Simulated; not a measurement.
## Photoemission of amorphous Ta2O5

Aim: make a small model of amorphous Ta2O5 and see how disorder spreads its core levels and valence spectrum. Spin–orbit coupling is left out of the bands throughout.

Calculated with an electronic-structure code; DFT, PBEsol, plane-wave PAW, scalar-relativistic; PAW set soft_1.

Report form: the programs' logs are mostly left out.

**1. Set-up**

The cell holds 28 atoms: 8 Ta and 20 O. Its edges and angles: a = 7.415 Å, b = 7.415 Å, c = 7.415 Å, α = 90.0°, β = 90.0°, γ = 90.0°. How the cell was made: glass; density 7.2 g/cm³; hottest run set to 3500 K; random start, relaxed, three short dynamics runs, relaxed.

**2. Relaxing the atoms**

Random starting positions are first pushed apart, with loose settings.

Input file input.yaml:

```yaml
crystal:
  lattice:
    - [7.4148190106, 0.0, 0.0]
    - [0.0, 7.4148190106, 0.0]
    - [0.0, 0.0, 7.4148190106]
  atoms:
    - { symbol: Ta, position: [0.8050029237, 0.8079407897, 0.515325561], spin: 0.6 }
    - { symbol: Ta, position: [0.2858013801, 0.0539307024, 0.3833688808], spin: -0.6 }
    - { symbol: Ta, position: [0.4349475522, 0.9741861933, 0.8976776081], spin: 0.6 }
    - { symbol: Ta, position: [0.806215331, 0.3164520874, 0.1490385835], spin: -0.6 }
    - { symbol: Ta, position: [0.194025476, 0.3904589138, 0.7979338861], spin: 0.6 }
    - { symbol: Ta, position: [0.9837377875, 0.7902938369, 0.0001619431], spin: -0.6 }
    - { symbol: Ta, position: [0.3863073572, 0.5272236856, 0.3010019171], spin: 0.6 }
    - { symbol: Ta, position: [0.7101182402, 0.2860609738, 0.6367676853], spin: -0.6 }
[... 16 atom lines left out ...]
    - { symbol: O, position: [0.2669977219, 0.6443116819, 0.8982471979] }
    - { symbol: O, position: [0.4567253695, 0.5316075675, 0.0223296859] }
    - { symbol: O, position: [0.8095532804, 0.610890942, 0.7086863085] }
    - { symbol: O, position: [0.45562712, 0.391261088, 0.5564932436] }
magnetization:
  spin_polarized: true
kpoints:
  mp_grid: { grid: [1, 1, 1] }
scf:
  occupations: { method: fermi_dirac, width: 0.1 }
  n_extra_bands: 20
hamiltonian:
  xc: pbesol
  pseudopotentials: { kind: paw, paw: { folder: soft_1 }, xc_functional: pbe }
output:
  forces: true
basis:
  ecutwfc: 320
relax:
  f_tol: 0.2
  max_steps: 25
```

Started as:

```console
$ dft run input.yaml --threads 8 --pin off --max-ram 23552MiB --backend cpu --events-out ev --progress --plain --runs-dir out
```

The job ended after 49 s (8 threads of Arm Neoverse V1, shared host; peak memory 0.53 GiB).

The run stopped without converging, so none of its numbers is a property of the system.

The program's message: “Error: geometry relaxation did not converge after 25 steps: max|allowed force component| = 3.25e-1 eV/Å (threshold 2.0e-1). Raise `relax.max_steps` over both its present limit and 25, loosen `relax.f_ …”

**3. Dynamics at 3500 K**

A short run with the thermostat set to 3500 K, starting from rest and too brief to equilibrate, lets the random network rearrange; the cutoff and mesh are cut down, since only a plausible structure is wanted. It starts from the last accepted geometry of the run before, which hadn't met its force target.

Input file input.yaml:

```yaml
crystal:
  lattice:
    - [7.4148190106, 0.0, 0.0]
    - [0.0, 7.4148190106, 0.0]
    - [0.0, 0.0, 7.4148190106]
  atoms:
    - { symbol: Ta, position: [0.74759384, 0.84510276, 0.46512679], spin: 0.6 }
    - { symbol: Ta, position: [0.23651744, -0.00078424, 0.45654722], spin: -0.6 }
    - { symbol: Ta, position: [0.37641687, 1.05688446, 0.93013127], spin: 0.6 }
    - { symbol: Ta, position: [0.72752888, 0.22386426, 0.15384732], spin: -0.6 }
    - { symbol: Ta, position: [0.21839495, 0.45359718, 0.77397762], spin: 0.6 }
    - { symbol: Ta, position: [1.24651525, 0.72309439, 0.06023478], spin: -0.6 }
    - { symbol: Ta, position: [0.40548407, 0.47251228, 0.40021705], spin: 0.6 }
    - { symbol: Ta, position: [0.7667939, 0.37214678, 0.65216157], spin: -0.6 }
[... 16 atom lines left out ...]
    - { symbol: O, position: [0.41733965, 0.61425046, 0.93289991] }
    - { symbol: O, position: [0.50567775, 0.32266263, 0.20198052] }
    - { symbol: O, position: [0.78707693, 0.61550673, 0.63175986] }
    - { symbol: O, position: [0.49328986, 0.36772941, 0.64749564] }
magnetization:
  spin_polarized: true
kpoints:
  mp_grid: { grid: [1, 1, 1] }
scf:
  occupations: { method: fermi_dirac, width: 0.1 }
  n_extra_bands: 20
hamiltonian:
  xc: pbesol
  pseudopotentials: { kind: paw, paw: { folder: soft_1 }, xc_functional: pbe }
output:
  forces: true
basis:
  ecutwfc: 320
md:
  timestep: 1.5
  n_steps: 495
  ensemble: nvt_langevin
  temperature: 3500
  seed: 0
```

Elapsed: 14 min, on 8 threads; peak memory 0.63 GiB.

The trajectory, sampled:

| time (fs) | T (K) | potential (meV/atom) |
| --- | --- | --- |
| 0.0 | 0 | 0.0 |
| 49.5 | 1577 | 93.8 |
| 99.0 | 3173 | 157.1 |
| 148.5 | 4524 | 210.8 |
| 198.0 | 4446 | 156.0 |
| 247.5 | 3109 | 255.2 |
| 297.0 | 3750 | 157.4 |
| 346.5 | 3486 | 152.7 |
| 396.0 | 4049 | 255.1 |
| 445.5 | 4104 | 297.8 |
| 495.0 | 2877 | 455.4 |
| 544.5 | 4127 | 220.6 |
| 594.0 | 4064 | 214.0 |
| 643.5 | 3392 | 231.4 |
| 693.0 | 3976 | 257.9 |
| 742.5 | 3471 | 259.5 |

Mean square displacement at the end: Ta 0.48 Å², O 1.00 Å².

Positions (Å) and forces (eV/Å) at 742.5 fs:

```xyz
28
Lattice="7.415 0.000 0.000 0.000 7.415 0.000 0.000 0.000 7.415" Properties=species:S:1:pos:R:3:forces:R:3 pbc="T T T"
Ta    6.133    7.005    2.562   -2.399   -4.460    3.694
Ta    1.699   -0.557    3.216   -0.653   -2.962   -0.882
Ta    3.259    8.039    6.578    1.147   -0.036    1.914
Ta    5.575    2.126    0.541    7.206   -1.262   -0.013
Ta    2.454    3.549    5.206    1.065    0.631   -2.280
Ta    9.468    5.631   -0.260   -1.421   -4.228    3.987
Ta    2.743    3.060    2.242   -3.930   -0.937    4.318
Ta    6.910    2.802    3.522   -1.334    4.291   -1.792
O     4.368    6.688    3.050    1.296    0.109   -0.587
O     4.876    1.080   -1.369    1.497    0.789    1.031
O     6.468    0.268    0.914   -0.455    1.116   -3.570
O     5.584    9.056    2.449    1.675    0.049    2.784
O     0.000    7.672    3.912    1.923   -0.025   -1.462
O     1.540    3.691    1.008    1.218    1.540   -0.938
O     1.850    4.578    3.668    4.491    4.318   -2.212
O     1.040    5.003    5.771   -0.338   -1.753    0.907
O     8.823    2.669    3.783   -3.821   -4.973   -1.508
O     6.212    2.937    5.086    0.500   -0.282    0.983
O     2.026    1.870   -1.293   -1.393    2.388   -0.207
O     2.344    0.777    2.246   -0.237    3.450    1.232
O     2.548    6.771    5.461   -0.480    0.054   -0.956
O     6.350    3.593    1.273   -0.383   -1.208   -1.592
O     0.986    6.228    1.466    0.988    0.134    1.083
O     3.270    6.812    0.685    0.812    1.096   -2.960
O     3.496    4.405    6.581   -0.891    0.594    0.269
O     3.914    2.378    0.988   -3.571   -0.290   -2.394
O     6.892    4.977    3.274   -1.624   -0.370   -0.925
O     3.827    2.726    3.800   -0.890    2.228    2.073
```

From the last frames. Pair distribution g(r) against r; read off at these points:

| r (Å) | O–O | O–Ta | Ta–Ta |
| --- | --- | --- | --- |
| 0.03 | 0 | 0 | 0 |
| 0.16 | 0 | 0 | 0 |
| 0.29 | 0 | 0 | 0 |
| 0.42 | 0 | 0 | 0 |
| 0.62 | 0 | 0 | 0 |
| 0.75 | 0 | 0 | 0 |
| 0.88 | 0 | 0 | 0 |
| 1.01 | 0 | 0 | 0 |
| 1.14 | 0 | 0 | 0 |
| 1.27 | 0 | 0 | 0 |
| 1.39 | 0 | 0 | 0 |
| 1.52 | 0 | 0 | 0 |
| 1.72 | 0 | 1.45 | 0 |
| 1.85 | 0 | 3.88 | 0 |
| 1.98 | 0.160 | 5.59 | 0 |
| 2.11 | 0.422 | 3.43 | 0 |
| 2.24 | 1.12 | 0.936 | 0 |
| 2.37 | 1.11 | 1.11 | 0 |
| 2.50 | 1.75 | 0.626 | 0 |
| 2.63 | 1.99 | 0.509 | 0 |
| 2.69 | 1.81 | 0.269 | 0 |
| 2.82 | 1.22 | 0.245 | 0.490 |
| 2.89 | 3.07 | 0.187 | 1.17 |
| 2.95 | 1.72 | 0.762 | 0.672 |
| 3.08 | 1.41 | 0.699 | 2.47 |
| 3.21 | 0.909 | 0.720 | 0 |
| 3.34 | 0.756 | 0.595 | 1.40 |
| 3.47 | 0.856 | 0.551 | 3.08 |
| 3.67 | 1.05 | 1.54 | 1.60 |
| 3.80 | 0.781 | 1.19 | 0 |
| 3.93 | 0.649 | 1.52 | 0.887 |
| 4.05 | 0.893 | 0.950 | 1.07 |
| 4.18 | 0.535 | 1.67 | 0.335 |
| 4.31 | 0.907 | 0.839 | 0 |
| 4.38 | 1.35 | 0.550 | 1.73 |
| 4.44 | 0.649 | 0.732 | 1.29 |
| 4.57 | 1.03 | 0.784 | 1.03 |
| 4.77 | 1.00 | 1.65 | 0.601 |
| 4.83 | 1.43 | 1.12 | 1.42 |
| 4.90 | 0.977 | 0.635 | 0 |
| 5.03 | 0.865 | 0.726 | 1.24 |
| 5.16 | 1.44 | 0.998 | 1.17 |

Beyond half the shortest lattice vector, 3.7 Å, g(r) counts periodic images.

A gap read on the k-mesh alone can miss the band edges.

This step gave:

```
free energy             : -89680.5539 eV
energy at zero smearing : -89680.5465 eV
smearing term TS        : 0.01483 eV
Fermi energy            : 8.125 eV
symmetry operations     : 1
gap on the k-mesh       : 1.038 eV
```

The starting moments have collapsed: the run ends non-magnetic.

**4. Dynamics at 1925 K**

A short run with the thermostat set to 1925 K, starting from rest and too brief to equilibrate, lets it settle further; the cutoff and mesh are cut down, since only a plausible structure is wanted.

Input file input.yaml:

```yaml
crystal:
  lattice:
    - [7.4148190106, 0.0, 0.0]
    - [0.0, 7.4148190106, 0.0]
    - [0.0, 0.0, 7.4148190106]
  atoms:
    - { symbol: Ta, position: [0.8271865571, 0.9447204696, 0.3454856382], spin: 0.6 }
    - { symbol: Ta, position: [0.2290924517, -0.0751129324, 0.4337102058], spin: -0.6 }
    - { symbol: Ta, position: [0.4395675393, 1.0842185438, 0.8871718246], spin: 0.6 }
    - { symbol: Ta, position: [0.7518544055, 0.2867396633, 0.073006925], spin: -0.6 }
    - { symbol: Ta, position: [0.3310045083, 0.4786674538, 0.7021741997], spin: 0.6 }
    - { symbol: Ta, position: [1.2769507795, 0.7594816313, -0.0351058548], spin: -0.6 }
    - { symbol: Ta, position: [0.3699987407, 0.412640227, 0.3023738443], spin: 0.6 }
    - { symbol: Ta, position: [0.9319587685, 0.3778943161, 0.4750164666], spin: -0.6 }
[... 16 atom lines left out ...]
    - { symbol: O, position: [0.4715353919, 0.5940360008, 0.8875728456] }
    - { symbol: O, position: [0.5278229434, 0.320749924, 0.1332953876] }
    - { symbol: O, position: [0.9294234283, 0.6712143177, 0.4415706189] }
    - { symbol: O, position: [0.5160978718, 0.3675769026, 0.5125233012] }
magnetization:
  spin_polarized: true
kpoints:
  mp_grid: { grid: [1, 1, 1] }
scf:
  occupations: { method: fermi_dirac, width: 0.1 }
  n_extra_bands: 20
hamiltonian:
  xc: pbesol
  pseudopotentials: { kind: paw, paw: { folder: soft_1 }, xc_functional: pbe }
output:
  forces: true
basis:
  ecutwfc: 320
md:
  timestep: 1.5
  n_steps: 396
  ensemble: nvt_langevin
  temperature: 1925
  seed: 0
```

Elapsed: 10 min, on 8 threads; peak memory 0.59 GiB; 70 min of CPU time.

The trajectory, sampled:

| time (fs) | T (K) | potential (meV/atom) |
| --- | --- | --- |
| 0.0 | 0 | 0.0 |
| 39.0 | 2242 | -227.9 |
| 79.5 | 2159 | -236.4 |
| 118.5 | 2465 | -271.6 |
| 159.0 | 1909 | -194.4 |
| 198.0 | 2137 | -178.7 |
| 237.0 | 1802 | -118.0 |
| 277.5 | 1543 | -97.6 |
| 316.5 | 2038 | -237.2 |
| 357.0 | 1997 | -245.7 |
| 396.0 | 2256 | -258.1 |
| 435.0 | 1753 | -206.9 |
| 475.5 | 2346 | -259.4 |
| 514.5 | 1756 | -264.8 |
| 555.0 | 2176 | -336.4 |
| 594.0 | 1540 | -274.9 |

Mean square displacement at the end: Ta 0.65 Å², O 1.3 Å².

Positions (Å) and forces (eV/Å) at 594.0 fs:

```xyz
28
Lattice="7.415 0.000 0.000 0.000 7.415 0.000 0.000 0.000 7.415" Properties=species:S:1:pos:R:3:forces:R:3 pbc="T T T"
Ta    5.740    7.368    2.329    2.496   -0.053   -4.215
Ta    1.662   -0.073    2.805   -0.646   -1.727    3.725
Ta    3.260    8.704    5.845   -5.413    1.440    3.049
Ta    6.372    1.964   -0.053   -0.722    1.061    2.830
Ta    2.527    4.489    4.735    0.204   -1.077    1.299
Ta   10.427    5.337    0.053   -1.977    0.506   -1.624
Ta    3.317    2.447    2.097    1.787   -0.603   -1.170
Ta    6.651    3.926    2.861   -0.369   -0.503   -0.907
O     3.863    7.698    2.376   -0.343    0.625    1.886
O     5.061    1.978   -1.512    3.675   -0.631   -1.286
O     6.915    0.173    0.699   -2.448    1.946   -0.118
O     6.080    9.486    2.355   -0.766   -1.301    0.547
O    -0.182    7.016    3.333    1.169    0.412    2.481
O     3.446    4.302    1.582    0.116   -3.254    1.273
O     2.679    6.101    3.999    0.514   -0.599   -0.431
O     1.519    4.827    6.369    1.252    0.237    0.282
O     8.326    3.897    3.832   -0.513    0.536   -0.591
O     5.411    3.948    4.089    0.689    0.510   -0.520
O     1.730    1.911   -0.486    2.560    0.374   -2.403
O     1.738    1.418    1.817    0.427    4.452   -0.552
O     1.969    8.292    4.592    0.096   -0.848   -1.388
O     6.948    3.574    0.745   -0.555   -1.610   -1.689
O     1.896    6.152    1.495   -0.591   -1.090   -1.597
O     3.299    7.009   -0.780    1.077    0.569    0.668
O     4.082    4.641    6.123   -0.969   -0.924   -0.706
O     4.443    1.926    0.562   -0.344    0.489    1.812
O     5.827    5.486    1.968   -0.914    1.377    0.452
O     3.249    2.786    4.041    0.507   -0.314   -1.108
```

From the last frames. Pair distribution g(r) against r; read off at these points:

| r (Å) | O–O | O–Ta | Ta–Ta |
| --- | --- | --- | --- |
| 0.03 | 0 | 0 | 0 |
| 0.23 | 0 | 0 | 0 |
| 0.36 | 0 | 0 | 0 |
| 0.55 | 0 | 0 | 0 |
| 0.75 | 0 | 0 | 0 |
| 0.94 | 0 | 0 | 0 |
| 1.07 | 0 | 0 | 0 |
| 1.27 | 0 | 0 | 0 |
| 1.46 | 0 | 0 | 0 |
| 1.65 | 0 | 0 | 0 |
| 1.78 | 0 | 2.58 | 0 |
| 1.98 | 0 | 7.78 | 0 |
| 2.17 | 0.331 | 1.65 | 0 |
| 2.30 | 0.707 | 0.515 | 0 |
| 2.37 | 1.50 | 0.0697 | 0 |
| 2.50 | 1.70 | 0.689 | 0 |
| 2.69 | 2.20 | 0 | 0 |
| 2.89 | 3.07 | 0 | 1.64 |
| 3.02 | 2.09 | 0.429 | 0 |
| 3.21 | 0.636 | 0.682 | 1.51 |
| 3.41 | 1.10 | 0.774 | 0.673 |
| 3.54 | 0.975 | 0.531 | 4.37 |
| 3.73 | 0.988 | 1.91 | 2.95 |
| 3.93 | 0.568 | 1.50 | 0.887 |
| 4.12 | 0.902 | 1.43 | 1.61 |
| 4.25 | 0.502 | 1.25 | 0 |
| 4.44 | 1.11 | 1.09 | 1.88 |
| 4.64 | 0.668 | 1.40 | 0.726 |
| 4.83 | 1.59 | 0.686 | 1.76 |
| 4.96 | 0.913 | 1.19 | 1.43 |
| 5.16 | 0.811 | 0.543 | 0.220 |

Beyond half the shortest lattice vector, 3.7 Å, g(r) counts periodic images.

Numbers from this step:

```
free energy             : -89688.2518 eV
energy at zero smearing : -89688.2517 eV
Fermi energy            : 7.860 eV
gap by band count       : 2.041 eV
```

No moment survives the cycle: this start ends non-magnetic.

**5. Dynamics at 300 K**

A short run with the thermostat set to 300 K, starting from rest and too brief to equilibrate, lets it settle further; the cutoff and mesh are cut down, since only a plausible structure is wanted.

Input file input.yaml:

```yaml
crystal:
  lattice:
    - [7.4148190106, 0.0, 0.0]
    - [0.0, 7.4148190106, 0.0]
    - [0.0, 0.0, 7.4148190106]
  atoms:
    - { symbol: Ta, position: [0.7741130565, 0.9936492634, 0.3140370553], spin: 0.6 }
    - { symbol: Ta, position: [0.2240984019, -0.0098040426, 0.378243696], spin: -0.6 }
    - { symbol: Ta, position: [0.4396984236, 1.1738754628, 0.7882762725], spin: 0.6 }
    - { symbol: Ta, position: [0.8593613724, 0.2648812098, -0.0072050146], spin: -0.6 }
    - { symbol: Ta, position: [0.3407556654, 0.6054260586, 0.6385230601], spin: 0.6 }
    - { symbol: Ta, position: [1.4062311865, 0.7198072091, 0.0071025227], spin: -0.6 }
    - { symbol: Ta, position: [0.4473515037, 0.3300620642, 0.2828547164], spin: 0.6 }
    - { symbol: Ta, position: [0.8969740037, 0.5294401235, 0.38578577], spin: -0.6 }
[... 16 atom lines left out ...]
    - { symbol: O, position: [0.5504979863, 0.6259206898, 0.8257880638] }
    - { symbol: O, position: [0.5992206396, 0.2598097846, 0.0758316681] }
    - { symbol: O, position: [0.7859240578, 0.739851119, 0.265390932] }
    - { symbol: O, position: [0.4381996306, 0.3756927311, 0.5449522682] }
magnetization:
  spin_polarized: true
kpoints:
  mp_grid: { grid: [1, 1, 1] }
scf:
  occupations: { method: fermi_dirac, width: 0.1 }
  n_extra_bands: 20
hamiltonian:
  xc: pbesol
  pseudopotentials: { kind: paw, paw: { folder: soft_1 }, xc_functional: pbe }
output:
  forces: true
basis:
  ecutwfc: 320
md:
  timestep: 1.5
  n_steps: 264
  ensemble: nvt_langevin
  temperature: 300
  seed: 0
```

Wall time 6 min (8 threads); peak memory 0.55 GiB; 42 min of CPU time.

The trajectory, sampled:

| time (fs) | T (K) | potential (meV/atom) |
| --- | --- | --- |
| 0.0 | 0 | 0.0 |
| 27.0 | 747 | -108.9 |
| 52.5 | 805 | -140.9 |
| 79.5 | 813 | -165.2 |
| 105.0 | 797 | -192.6 |
| 132.0 | 477 | -163.4 |
| 159.0 | 553 | -201.3 |
| 184.5 | 446 | -192.5 |
| 211.5 | 538 | -215.6 |
| 237.0 | 398 | -201.7 |
| 264.0 | 354 | -195.6 |
| 291.0 | 463 | -223.4 |
| 316.5 | 361 | -216.9 |
| 343.5 | 359 | -229.1 |
| 369.0 | 454 | -245.1 |
| 396.0 | 355 | -236.1 |

Mean square displacement at the end: Ta 0.21 Å², O 0.28 Å².

Positions (Å) and forces (eV/Å) at 396.0 fs:

```xyz
28
Lattice="7.415 0.000 0.000 0.000 7.415 0.000 0.000 0.000 7.415" Properties=species:S:1:pos:R:3:forces:R:3 pbc="T T T"
Ta    6.160    7.547    2.144    1.258   -2.443    1.533
Ta    2.296   -0.160    2.883    0.218    0.291    0.314
Ta    3.261    8.947    5.912   -0.108   -0.827   -1.554
Ta    6.039    2.040   -0.189    1.363   -0.828   -0.825
Ta    2.171    4.176    4.706   -0.647    1.465    0.016
Ta   10.209    5.521   -0.192    0.724    1.153   -0.356
Ta    3.801    2.655    2.189    0.265   -0.147    1.449
Ta    6.615    3.991    2.293   -0.171    1.018    1.176
O     4.297    7.811    2.711    0.114    0.083    0.008
O     5.330    1.830   -1.889   -0.252    0.042    0.529
O     6.847    0.426    0.415   -0.284    0.462   -1.530
O     6.044    9.482    2.119   -1.053    1.260   -0.767
O     0.325    7.406    3.119   -0.873    0.105    0.548
O     3.283    4.061    1.081   -0.242    0.375    0.534
O     2.869    5.485    3.512   -1.050   -0.474    0.408
O     1.324    5.302    6.137   -0.284   -0.181   -0.101
O     7.885    4.017    3.628    0.640   -0.087    0.008
O     5.044    3.901    3.252    0.067   -0.439   -0.962
O     1.769    2.595   -1.286    0.021   -0.118    0.520
O     2.219    1.659    2.126   -0.479    0.346   -0.294
O     2.448    7.755    4.729   -0.175    0.143    0.673
O     6.996    3.525    0.418   -0.090    0.670   -0.536
O     1.908    6.358    1.294   -0.557   -0.589   -0.685
O     3.567    7.248   -0.548   -0.244   -1.235    0.399
O     3.678    4.526    5.805    1.292    0.121    1.625
O     4.251    1.959    0.369    0.238    0.116   -0.336
O     5.942    5.705    1.791    0.110    0.107   -0.470
O     3.251    2.679    4.200    0.198   -0.389   -1.325
```

From the last frames. Pair distribution g(r) against r; read off at these points:

| r (Å) | O–O | O–Ta | Ta–Ta |
| --- | --- | --- | --- |
| 0.03 | 0 | 0 | 0 |
| 0.23 | 0 | 0 | 0 |
| 0.36 | 0 | 0 | 0 |
| 0.55 | 0 | 0 | 0 |
| 0.75 | 0 | 0 | 0 |
| 0.94 | 0 | 0 | 0 |
| 1.07 | 0 | 0 | 0 |
| 1.27 | 0 | 0 | 0 |
| 1.46 | 0 | 0 | 0 |
| 1.65 | 0 | 0 | 0 |
| 1.78 | 0 | 0.736 | 0 |
| 1.98 | 0 | 8.18 | 0 |
| 2.17 | 0 | 1.32 | 0 |
| 2.30 | 0.412 | 1.25 | 0 |
| 2.50 | 3.11 | 0 | 0 |
| 2.69 | 2.59 | 0 | 0 |
| 2.82 | 2.86 | 0 | 0 |
| 2.89 | 1.95 | 0 | 1.41 |
| 3.02 | 1.51 | 0.129 | 1.72 |
| 3.15 | 1.64 | 0 | 3.55 |
| 3.21 | 0.727 | 0.417 | 1.51 |
| 3.41 | 1.29 | 0.404 | 0 |
| 3.54 | 1.35 | 0.594 | 1.87 |
| 3.73 | 0.427 | 2.55 | 0 |
| 3.93 | 0.608 | 0.710 | 3.93 |
| 4.12 | 0.700 | 1.54 | 0 |
| 4.25 | 0.709 | 1.86 | 0.865 |
| 4.44 | 0.269 | 1.70 | 0 |
| 4.64 | 0.305 | 1.49 | 0.726 |
| 4.83 | 0.990 | 1.04 | 1.17 |
| 4.96 | 1.31 | 0.270 | 0.634 |
| 5.16 | 1.37 | 0.206 | 0 |

Beyond half the shortest lattice vector, 3.7 Å, g(r) counts periodic images.

Numbers from this step:

| Item | Value |
| --- | --- |
| free energy | -89694.8626 eV |
| Fermi energy | 7.709 eV |
| gap by band count | 3.087 eV |

The starting moments have collapsed: the run ends non-magnetic.

(Continued in part 2 of 3.)

[Logs are printed without paths, hosts, clocks, repeated set-up lines and the standing remarks that a program may print on its own settings, such as how far it seeks lower states.]

[Hosts, paths, dates, database ids (printed as entryN), source tags and the programs' standing remarks are cut or masked in the printed files.]

[Maps of the electrostatic potential energy from the program leave out the sawtooth potential of an applied field or a dipole correction, so their vacuum need not be flat; work functions include it.]
